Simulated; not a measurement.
# Stack of 1T-CaBr2 under Bi2Te2S quintuple layer, shifted by a third of the diagonal in a perpendicular field, part 2 of 4

Aim: how the stack of 1T-CaBr2 under Bi2Te2S quintuple layer, shifted by a third of the diagonal screens a field along its normal, and what the field does to its bands. A positive field points along +c.

Plane-wave DFT, PBE-D3(BJ), built-in PAW (the session's first sound run).

So far. Step 2 (Relaxing the slab): The lattice constant a goes from 4.260 to 4.226 Å.

### 3. Atoms held, field 0, start network

A sawtooth potential applies the field, turning back in the middle of the vacuum. With the dipole correction the typed value is the field outside the slab. The induced dipole is small, so the SCF threshold is tight.

The cell differs from the one that the last finished run ended in (c 57.974 → 31.352 Å).

File input.yaml:

```yaml
crystal:
  lattice:
    - [4.2258395112, 0.0, 0.0]
    - [-2.1129197556, 3.659684369, 0.0]
    - [0.0, 0.0, 31.3520872365]
  atoms:
    - { symbol: Br, position: [0.6666666667, 0.3333333333, 0.2870622275] }
    - { symbol: Ca, position: [0.0, 0.0, 0.3372013264] }
    - { symbol: Br, position: [0.3333333333, 0.6666666667, 0.3870564048] }
    - { symbol: Te, position: [0.6666666667, 0.3333333333, 0.4878272593] }
    - { symbol: Bi, position: [0.0, 0.0, 0.5450608359] }
    - { symbol: S, position: [0.3333333333, 0.6666666667, 0.6002955513] }
    - { symbol: Bi, position: [0.6666666667, 0.3333333333, 0.6555604415] }
    - { symbol: Te, position: [0.0, 0.0, 0.7129377725] }
kpoints:
  mp_grid: { grid: [12, 12, 1] }
  band_path:
    path: [[0, 0, 0], [0.5, 0, 0], [0.33333333, 0.33333333, 0], [0, 0, 0]]
    npoints: 16
hamiltonian:
  xc: pbe
  dispersion: d3bj
scf:
  occupations: { method: fermi_dirac, width: 0.02585 }
  convergence: { dr2_threshold: 1.0e-10 }
efield:
  axis: 3
  dipole_correction: true
  ramp_position: 0.97
  ramp_width: 0.06
  amplitude: 0
output:
  dos: { projected: true, e_range: [-6, 5] }
  bader: true
  write_potential: true
  write_density: true
  volumetric_format: npy
  elf: true
```

On the command line:

```bash
> dft run input.yaml --threads 4 --pin off --max-ram 12288MiB --backend cpu --events-out ev --progress --plain --runs-dir out
```

Numbers of over 12 decimals in the logs are rounded to 6 here.

Log:

```text
[...]
Crystal: 8 atoms, lattice volume = 484.868 Å³
Basis set: ecut = 420 eV, 9435 PW (Γ)
Bands: 56, of which v1, the nominal top of the filled ones, is band 46 counted from 1 (45 counted from 0)
Symmetry: 6 space group operations
[...]
k-points: 19 of 144 (time reversal used)
[...]
SCF iter   1: F=—  HF=-47048.374056 eV  |F-HF|=—  |Δ(HF+E_count)|=         —  Δρ=9.34e-4  dr2=3.52e-2  ethr=1.77e-3  p=0.032 e·Å  D=1.20e-2 V/Å  ΔV_dip=-0.38 eV  dr2_dipole=1.77e-2  V_vac-E_F(+/−)=4.67/5.04 eV  ⟨swp⟩=13.4  Hψ=5824  notcnv=0  defer=6
efield: sawtooth ramp at fractional position 0.9700 (set: `efield.ramp_position`, or a place that a band, a saddle search or an elastic batch's reference lends), width 0.0600; the density the first Hamiltonian is built on has a dipole p = 0.032 e·Å; the dipole correction subtracts the counter field D = 1.20e-2 V/Å, which shifts the + side's vacuum level by -0.38 eV against the − side's; the planar-averaged density in the ramp window peaks in size at 6.9e-6 e/Å³
[...]
SCF iter   2: F=—  HF=-47048.387016 eV  |F-HF|=—  |Δ(HF+E_count)|=   1.30e-2  Δρ=1.41e-3  dr2=1.82e-1  ethr=3.83e-5  p=-0.029 e·Å  D=-1.07e-2 V/Å  ΔV_dip=0.34 eV  dr2_dipole=5.68e-2  V_vac-E_F(+/−)=5.03/4.70 eV  ⟨swp⟩=4.1  Hψ=2418  notcnv=0  defer=78
[...]
SCF iter  12: F=-47048.373731 eV  HF=-47048.373731 eV  |F-HF|=8.73e-11  |Δ(HF+E_count)|=  5.09e-11  Δρ=6.07e-8  dr2=3.56e-11  ethr=1.00e-12  p=-0.009 e·Å  D=-3.39e-3 V/Å  ΔV_dip=0.11 eV  dr2_dipole=3.11e-14  V_vac-E_F(+/−)=4.87/4.77 eV  ⟨swp⟩=10.3  Hψ=3463  notcnv=0
SCF 1 converged in 12 iterations: F = -47048.373731 eV  dr2 = 3.56e-11
[...]
NSCF: frozen V_eff on 49 k-points
efield: sawtooth ramp at fractional position 0.9700 (kept from the solve that this one continues, or follows in the run), width 0.0600; the density the first Hamiltonian is built on has a dipole p = -0.009 e·Å; the dipole correction subtracts the counter field D = -3.39e-3 V/Å, which shifts the + side's vacuum level by +0.11 eV against the − side's; the planar-averaged density in the ramp window peaks in size at 8.8e-7 e/Å³
[...]
SCF converged after 12 iterations
Free energy (F): -47048.373731 eV
[...]
Internal energy: -47048.373731 eV  (E = F + TS)
E sigma→0 (E₀):  -47048.373731 eV
Fermi energy:    1.502061 eV
Dipole field:    D = -0.003386 V/Å  (p = -0.009073 e·Å, saw-weighted, corrected)
Work function:   Φ+ = 4.8719 eV   Φ− = 4.7658 eV
Levels:          The Fermi level and band energies are counted from a zero that moves with the ramp; work functions are not
[...]
--- Band table (eV; the first three rows and the last of 19) ---
  k-point 0: bands = [... 42 lower, 0.4323, 0.6332, 0.7088, 0.7088, 1.9773, 2.8114, 2.8114, 3.5803, ... 6 higher]
  k-point 1: bands = [... 42 lower, 0.3346, 0.3485, 0.6580, 0.9767, 2.3756, 2.8511, 2.9347, 3.7198, ... 6 higher]
  k-point 2: bands = [... 42 lower, 0.0965, 0.5303, 0.5672, 0.7384, 2.5859, 3.2113, 3.4209, 3.8750, ... 6 higher]
  k-point 18: bands = [... 42 lower, -1.1613, -0.3901, 0.4695, 0.4721, 2.9830, 4.0896, 4.1006, 4.6480, ... 6 higher]
--- Bader charges: 8 sites ---
  site symbol  charge [e]  shift [e]
     0     Br     -0.7573     0.0001
     1     Ca      1.5123     0.0002
     2     Br     -0.7641     0.0001
     3     Te     -0.4088     0.0000
     4     Bi      0.8987     0.0000
     5      S     -0.9615     0.0000
     6     Bi      0.9008     0.0000
     7     Te     -0.4202     0.0000
  estimated error of the sums over rays = 4.4e-4 e
```

It took 53 s on 4 threads of Arm Neoverse V1, shared host; peak memory 1.5 GiB; 3.5 min of CPU time.

In the SCF lines HF is the Harris–Foulkes energy and dr2 the Hartree energy of the density residual, in eV; the loop may stop once dr2 is under the threshold and the program's other checks hold. Hψ counts applications of the Hamiltonian.

This step gave:

```
gap on the k-mesh                  : 1.001 eV
dipole along the normal            : -0.009073 e·Å
gap along the path                 : 0.9997 eV
smallest direct gap along the path : 1.269 eV
step between the vacuum levels     : 0.1062 eV
ionisation energy, upper face      : 5.396 eV
electron affinity, upper face      : 4.397 eV
ionisation energy, lower face      : 5.290 eV
gap, the smaller of path and mesh  : 0.9997 eV
```

Running mean over a fixed 2.8 Å (it still follows the layers) of the planar mean; the ramp of the sawtooth is left out. Electron's electrostatic potential energy less the Fermi level against z:

```csv
z (Å),electron's electrostatic potential energy less the Fermi level (eV)
4,4.77
5,4.76
6,4.74
7,4.16
8,0.332
9,-3.04
10,-5.65
11,-5.60
12,-3.69
13,-0.662
14,1.74
15,0.174
16,-4.21
17,-5.79
18,-5.52
19,-3.62
20,-5.85
21,-5.45
22,-2.62
23,1.32
24,3.22
25,4.70
26,4.86
27,4.87
28,4.87
```

The density of states has structure finer than the step of the table below, so its rows give means over 0.25 eV, whole bins alone (the curve runs from -6 to 2.46 eV). Peaks (eV: height): -4.460: 13.3, -4.320: 15.7, -3.570: 22.3, -3.410: 17.2, -3.240: 16.4, -1.620: 11.5, -1.420: 13.7.

Table of density of states by energy, zero at the Fermi level of the run, which the smearing sets inside the gap; means over each step:

```
energy (eV)  density of states (states/eV a cell)
      -5.50                                     0
      -5.25                                 0.909
      -5.00                                  1.88
      -4.75                                  4.76
      -4.50                                  7.45
      -4.25                                  8.02
      -4.00                                  5.22
      -3.75                                  10.1
      -3.50                                  14.6
      -3.25                                  11.6
      -3.00                                  8.08
      -2.75                                  4.60
      -2.50                                  5.20
      -2.25                                  4.23
      -2.00                                  2.73
      -1.75                                  4.54
      -1.50                                  6.43
      -1.25                                  6.87
      -1.00                                  4.90
      -0.75                                  5.16
      -0.50                                 0.741
      -0.25                                     0
       0.00                                     0
       0.25                                     0
       0.50                                0.0238
       0.75                                 0.147
       1.00                                 0.811
       1.25                                  2.57
       1.50                                  4.10
       1.75                                  5.12
       2.00                                  4.15
       2.25                                  6.59
```

Projected DOS per atom over height of the atomic layer and energy from the Fermi level. Layers: Br Ca Br Te Bi S Bi Te from below.

Ten even steps from '0' (0.00 states/eV) to '9' (5.26 states/eV), each cell a mean:
```
00012021
00012021
00012021
00000000
00000000
00000000
00000000
00000000
00020203
00030203
00030203
00010001
00021112
00011111
60411211
90811211
30301210
40500100
20300100
00000100
00000000
00000000
```
Columns: height of the atomic layer (Å) from 9 to 22.4 (not evenly spaced); rows upwards: energy from the Fermi level (eV) from -5.96 to 2.41.

The electronic bands at the labelled points (eV, zero at the Fermi level of the run, which the smearing sets inside the gap):

```csv
point,band 43,band 44,band 45,band 46,band 47,band 48,band 49,band 50
Γ,-1.07,-0.87,-0.79,-0.79,0.48,1.31,1.31,2.08
halfway,-1.72,-1.59,-1.04,-0.65,1.01,1.95,2.42,2.48
M,-2.23,-1.60,-1.25,-1.22,1.25,2.05,2.07,2.13
halfway,-2.49,-1.60,-1.41,-0.88,1.79,1.87,2.34,2.54
K,-2.66,-1.89,-1.03,-1.03,1.48,2.59,2.60,3.15
halfway,-1.86,-1.42,-0.89,-0.85,1.63,1.76,2.21,2.74
Γ,-1.07,-0.87,-0.79,-0.79,0.48,1.31,1.31,2.08
```

Valence density in the ca plane at fractional y = 0.333, with atoms of Br and Te and Bi within 0.2 Å of it. It is the smooth field of the valence electrons, not physical close to the nuclei.

Values in units of 1e0 e/Å³, 6 rows by 16 columns, each cell a mean:
```
0.5 0.5 0.1 0.1 0.0 0.0 0.4 0.8 0.2 0.1 0.1 0.3 1.0 0.3 0.1 0.0
0.8 0.8 0.1 0.0 0.0 0.1 2.9 7.6 0.3 0.0 0.0 1.1 5.6 1.0 0.1 0.0
0.9 0.8 0.1 0.0 0.0 0.1 2.0 5.3 0.3 0.0 0.0 0.9 4.4 0.8 0.1 0.0
0.3 0.3 0.1 0.1 0.1 0.0 0.2 0.4 0.2 0.1 0.1 0.2 0.4 0.2 0.1 0.0
0.0 0.1 0.1 0.2 0.2 0.0 0.0 0.1 0.2 0.2 0.2 0.1 0.1 0.2 0.2 0.1
0.1 0.1 0.1 0.2 0.2 0.0 0.1 0.1 0.2 0.2 0.2 0.1 0.1 0.2 0.2 0.1
```
Columns run along c (16.0 Å, from fractional 0.26 to 0.77 of the cell), rows up along a (4.2 Å). Atoms in or near the plane, at fractional coordinates: Br at (0.29, 0.67), Te at (0.49, 0.67), Bi at (0.66, 0.67).

ELF in the ca plane at fractional y = 0.333, with atoms of Br and Te and Bi within 0.2 Å of it. It is the smooth field of the valence electrons, not physical close to the nuclei.

Values, 6 rows by 16 columns, each cell a mean:
```
0.00 0.00 0.00 0.00 0.02 0.23 0.72 0.83 0.49 0.10 0.29 0.09 0.54 0.55 0.55 0.22
0.00 0.00 0.00 0.00 0.03 0.39 0.81 0.30 0.73 0.10 0.02 0.12 0.65 0.13 0.41 0.25
0.00 0.00 0.00 0.00 0.03 0.37 0.82 0.49 0.71 0.09 0.05 0.10 0.65 0.23 0.45 0.24
0.00 0.00 0.00 0.00 0.01 0.17 0.61 0.77 0.35 0.13 0.44 0.14 0.44 0.60 0.52 0.22
0.00 0.00 0.00 0.00 0.00 0.01 0.09 0.16 0.05 0.22 0.75 0.39 0.07 0.23 0.26 0.30
0.00 0.00 0.00 0.00 0.00 0.03 0.20 0.32 0.08 0.20 0.72 0.34 0.14 0.37 0.32 0.28
```
Columns run along c (16.0 Å, from fractional 0.06 to 0.57 of the cell), rows up along a (4.2 Å). Atoms in or near the plane, at fractional coordinates: Br at (0.29, 0.67), Te at (0.49, 0.67).

Electrostatic potential energy in the ca plane at fractional y = 0.333, with atoms of Br and Te and Bi within 0.2 Å of it. With pseudopotentials it is smooth inside the atoms' cores, unlike the true potential.

Values in eV, 6 rows by 16 columns, each cell a mean:
```
  2   3   5   6   1 -10  -3   3   4   2 -14 -10   3   5   6   6
 -3   4   5   6  -6   4  -8   4   5  -2 -33 -28   2   6   6   6
 -1   4   5   6  -5  -1  -8   4   5  -1 -31 -26   2   6   6   6
  2   2   4   5   3  -6   0   2   4   3  -6  -4   3   5   6   6
 -1   0   2   5   6   5   1  -3   2   3   4   3  -1   3   6   6
  0   0   2   5   5   4   2  -2   2   4   3   2   0   3   6   6
```
Columns run along c (16.0 Å, from fractional 0.32 to 0.83 of the cell; values clipped at the 3rd and 97th percentile), rows up along a (4.2 Å). Atoms in or near the plane, at fractional coordinates: Te at (0.49, 0.67), Bi at (0.66, 0.67).

The gap is 1.00 eV, with the valence edge 5.40 eV and the conduction edge 4.40 eV under the upper vacuum level. Spin-orbit coupling, left out in this run, matters for the bands of elements this heavy.

### 4. Single point, field 0.03 V/Å

Edit input.yaml of step 3 so:

```diff
@@ -30,6 +30,4 @@
   ramp_width: 0.06
-  amplitude: 0
+  amplitude: 0.03
 output:
-  dos: { projected: true, e_range: [-6, 5] }
-  bader: true
   write_potential: true
@@ -37,2 +35 @@
   volumetric_format: npy
-  elf: true
```

Log:

```text
[...]
Crystal: 8 atoms, lattice volume = 484.868 Å³
Basis set: ecut = 420 eV, 9435 PW (Γ)
Bands: 56, of which v1, the nominal top of the filled ones, is band 46 counted from 1 (45 counted from 0)
Symmetry: 6 space group operations
[...]
k-points: 19 of 144 (time reversal used)
[...]
k-point 0: bands = [... 42 lower, 0.4559, 0.6555, 0.7333, 0.7333, 2.0011, 2.8353, 2.8353, 3.6039, ... 6 higher]
  k-point 1: bands = [... 42 lower, 0.3567, 0.3722, 0.6823, 1.0006, 2.3996, 2.8750, 2.9587, 3.7430, ... 6 higher]
  k-point 2: bands = [... 42 lower, 0.1203, 0.5540, 0.5914, 0.7622, 2.6099, 3.2352, 3.4448, 3.8985, ... 6 higher]
  k-point 18: bands = [... 42 lower, -1.1399, -0.3669, 0.4935, 0.4960, 3.0068, 4.1121, 4.1239, 4.6609, ... 6 higher]
[key lines of the parts left out:]
SCF converged after 14 iterations
Free energy (F): -47048.373982 eV
Fermi energy:    1.525926 eV
Dipole field:    D = 0.009620 V/Å  (p = 0.025776 e·Å, saw-weighted, corrected)
```

Elapsed: 44 s, on 4 threads; peak memory 1.3 GiB.

The dipole is 0.0258 e·Å, 0.0348 e·Å from its value without field, and the gap 1.000 eV.

### 5. Single point, field -0.03 V/Å

Edit input.yaml of step 4 so:

```diff
@@ -30,3 +30,3 @@
   ramp_width: 0.06
-  amplitude: 0.03
+  amplitude: -0.03
 output:
```

Log:

```text
[...]
Crystal: 8 atoms, lattice volume = 484.868 Å³
Basis set: ecut = 420 eV, 9435 PW (Γ)
Bands: 56, of which v1, the nominal top of the filled ones, is band 46 counted from 1 (45 counted from 0)
Symmetry: 6 space group operations
[...]
k-points: 19 of 144 (time reversal used)
[...]
k-point 0: bands = [... 42 lower, 0.4085, 0.6110, 0.6844, 0.6844, 1.9534, 2.7873, 2.7873, 3.5567, ... 6 higher]
  k-point 1: bands = [... 42 lower, 0.3127, 0.3247, 0.6336, 0.9528, 2.3516, 2.8271, 2.9107, 3.6964, ... 6 higher]
  k-point 2: bands = [... 42 lower, 0.0726, 0.5064, 0.5430, 0.7147, 2.5618, 3.1873, 3.3967, 3.8514, ... 6 higher]
  k-point 18: bands = [... 42 lower, -1.1826, -0.4134, 0.4453, 0.4481, 2.9590, 4.0669, 4.0772, 4.6328, ... 6 higher]
[key lines of the parts left out:]
SCF converged after 14 iterations
Free energy (F): -47048.374526 eV
Fermi energy:    1.478144 eV
Dipole field:    D = -0.016393 V/Å  (p = -0.043925 e·Å, saw-weighted, corrected)
```

Wall time 44 s (4 threads); peak memory 1.3 GiB; 2.9 min of CPU time.

The dipole is -0.0439 e·Å, -0.0349 e·Å from its value without field, and the gap 1.000 eV.

### 6. Single point, field 0.15 V/Å

Edit input.yaml of step 5 so:

```diff
@@ -28,5 +28,5 @@
   dipole_correction: true
-  ramp_position: 0.97
-  ramp_width: 0.06
-  amplitude: -0.03
+  ramp_position: 0.9707
+  ramp_width: 0.0644
+  amplitude: 0.15
 output:
```

Log:

```text
[...]
Crystal: 8 atoms, lattice volume = 484.868 Å³
Basis set: ecut = 420 eV, 9435 PW (Γ)
Bands: 56, of which v1, the nominal top of the filled ones, is band 46 counted from 1 (45 counted from 0)
Symmetry: 6 space group operations
[...]
k-points: 19 of 144 (time reversal used)
[...]
k-point 0: bands = [... 42 lower, 0.5410, 0.7370, 0.8230, 0.8230, 2.0876, 2.9223, 2.9223, 3.6874, ... 6 higher]
  k-point 1: bands = [... 42 lower, 0.4371, 0.4577, 0.7717, 1.0878, 2.4865, 2.9615, 3.0456, 3.8245, ... 6 higher]
  k-point 2: bands = [... 42 lower, 0.2065, 0.6400, 0.6799, 0.8491, 2.6969, 3.3221, 3.5309, 3.9770, ... 6 higher]
  k-point 18: bands = [... 42 lower, -1.0621, -0.2822, 0.5811, 0.5830, 3.0932, 4.1888, 4.2076, 4.6135, ... 6 higher]
[key lines of the parts left out:]
SCF converged after 16 iterations
Free energy (F): -47048.385437 eV
Fermi energy:    1.612761 eV
Dipole field:    D = 0.061633 V/Å  (p = 0.165148 e·Å, saw-weighted, corrected)
```

It took 46 s on 4 threads; peak memory 1.3 GiB; 3 min of CPU time.

The dipole is 0.165 e·Å, 0.174 e·Å from its value without field, and the gap 0.999 eV.

### 7. Atoms held, field 0.25 V/Å

Edit input.yaml of step 6 so:

```diff
@@ -30,3 +30,3 @@
   ramp_width: 0.0644
-  amplitude: 0.15
+  amplitude: 0.25
 output:
```

Log:

```text
[...]
Crystal: 8 atoms, lattice volume = 484.868 Å³
Basis set: ecut = 420 eV, 9435 PW (Γ)
Bands: 56, of which v1, the nominal top of the filled ones, is band 46 counted from 1 (45 counted from 0)
Symmetry: 6 space group operations
[...]
k-points: 19 of 144 (time reversal used)
[...]
k-point 0: bands = [... 42 lower, 0.6117, 0.8070, 0.8991, 0.8991, 2.1602, 2.9953, 2.9953, 3.7494, ... 6 higher]
  k-point 1: bands = [... 42 lower, 0.5061, 0.5288, 0.8474, 1.1614, 2.5594, 3.0338, 3.1186, 3.8824, ... 6 higher]
  k-point 2: bands = [... 42 lower, 0.2786, 0.7119, 0.7547, 0.9230, 2.7698, 3.3950, 3.6019, 3.9382, ... 6 higher]
  k-point 18: bands = [... 42 lower, -0.9894, -0.2107, 0.6549, 0.6563, 3.1654, 4.2436, 4.2773, 4.5593, ... 6 higher]
[key lines of the parts left out:]
SCF converged after 16 iterations
Free energy (F): -47048.407759 eV
Fermi energy:    1.685884 eV
Dipole field:    D = 0.104972 V/Å  (p = 0.281278 e·Å, saw-weighted, corrected)
```

Wall time 47 s (4 threads); peak memory 1.3 GiB.

The dipole is 0.281 e·Å, 0.290 e·Å from its value without field, and the gap 0.998 eV.

### 8. Atoms held, field -0.25 V/Å

Edit input.yaml of step 7 so:

```diff
@@ -30,4 +30,6 @@
   ramp_width: 0.0644
-  amplitude: 0.25
+  amplitude: -0.25
 output:
+  dos: { projected: true, e_range: [-6, 5] }
+  bader: true
   write_potential: true
@@ -35 +37,2 @@
   volumetric_format: npy
+  elf: true
```

Log:

```text
[...]
Crystal: 8 atoms, lattice volume = 484.868 Å³
Basis set: ecut = 420 eV, 9435 PW (Γ)
Bands: 56, of which v1, the nominal top of the filled ones, is band 46 counted from 1 (45 counted from 0)
Symmetry: 6 space group operations
[...]
k-points: 19 of 144 (time reversal used)
[...]
--- Bader charges: 8 sites ---
  site symbol  charge [e]  shift [e]
     0     Br     -0.7492     0.0001
     1     Ca      1.5124     0.0002
     2     Br     -0.7669     0.0001
     3     Te     -0.3916     0.0000
     4     Bi      0.8927     0.0000
     5      S     -0.9614     0.0000
     6     Bi      0.9061     0.0000
     7     Te     -0.4421     0.0000
  estimated error of the sums over rays = 3.8e-4 e
[key lines of the parts left out:]
SCF converged after 15 iterations
Free energy (F): -47048.412317 eV
Fermi energy:    1.313820 eV
Dipole field:    D = -0.111850 V/Å  (p = -0.299707 e·Å, saw-weighted, corrected)
```

Elapsed: 57 s, on 4 threads; peak memory 1.5 GiB; 3.8 min of CPU time.

The dipole is -0.300 e·Å, -0.291 e·Å from its value without field, and the gap 0.998 eV.

[end of part 2 of 4]

[Logs are printed without paths, hosts, clocks, repeated set-up lines and the standing remarks that a program may print on its own settings, such as how far it seeks lower states.]

[Hosts, paths, dates, database ids (printed as entryN), source tags and the programs' standing remarks are cut or masked in the printed files.]

[Maps of the electrostatic potential energy from the program leave out the sawtooth potential of an applied field or a dipole correction, so their vacuum need not be flat; planar profiles and work functions include it.]
